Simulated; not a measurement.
Records of electronic-structure calculations.

## YP (model cell, started as zinc blende): from the cell to its phonons

Symmetry: F-43m, No. 216, cubic system. Conventional cell: a = 6.223 Å, b = 6.223 Å, c = 6.223 Å, α = 90.00°, β = 90.00°, γ = 90.00°. Y has 4 P at 2.69 Å nearest. Nearest to P lie 4 Y at 2.69 Å. Farther neighbours are not listed.

```
Y P
1.0
     0.00000    3.11139    3.11139
     3.11139    0.00000    3.11139
     3.11139    3.11139    0.00000
Y P
1 1
Direct
  0.00000 0.00000 0.00000
  0.25000 0.25000 0.25000
```

- method: DFT PBEsol, scalar-relativistic, plane waves, norm-conserving pseudopotentials
- program: unnamed code
- settings of one run: cutoff 979.61 eV, 8×8×8 k-mesh, 4×4×4 q-mesh, fixed occupations
- cost: 2 runs, 5 min in all on 4 threads of Arm Neoverse V1, shared host (the runs of this entry)
- notes: The structure was built from a prototype and need not be the compound’s stable phase. The program’s warnings: phonon interpolation lacks quadrupole term and vibrations at or below zero. The program warns that the interpolation holds no quadrupole term, so branches close to Γ can be off in this crystal. The starting cell was built on a prototype and not taken from a measurement, so the phase need not exist. With the macroscopic field of the longitudinal modes the top of the zone-centre spectrum lies at 346 cm⁻¹, against 282 cm⁻¹ without it. Averaged over orientations, the strongest Raman line at 532 nm and 300 K is at 282 cm⁻¹, among the modes without the field; their longitudinal partners can be Raman active too. The tensors are the static, non-resonant ones, while 532 nm light (2.33 eV) lies above the computed gap. These are harmonic frequencies at zero temperature: anharmonic shifts, linewidths and thermal expansion are left out.
- space group (within 0.01 Å): F-43m
- volume per atom: 30.1 Å³
- gap on the k-mesh: 1.52 eV
- highest optical mode at the zone centre (no LO-TO term): 282 cm⁻¹
- top of the zone-centre spectrum with the field: 346 cm⁻¹
- lowest optical zone-centre mode: 282 cm⁻¹
- mean high-frequency dielectric constant: 7.33
- mean static dielectric constant: 11.0
- largest Born charge (third of the trace): 2.88 e
- lowest mode on the q mesh (acoustic modes at Γ apart): 28.5 cm⁻¹
- highest frequency on the path or at a solved wavevector: 346 cm⁻¹
- imaginary modes on the 4×4×4 q mesh: none

The structure is a minimum as far as tested: no mode is imaginary at the 8 irreducible wavevectors of the 4×4×4 mesh, and the softest away from the acoustic zeros lies at 29 cm⁻¹. Without the field, the optical modes at Γ form one degenerate level at 282 cm⁻¹.

[Logs are printed without paths, hosts, clocks, repeated set-up lines and the standing remarks that a program may print on its own settings, such as how far it seeks lower states.]

[Hosts, paths, dates, database ids (printed as entryN), source tags and the programs' standing remarks are cut or masked in the printed files.]
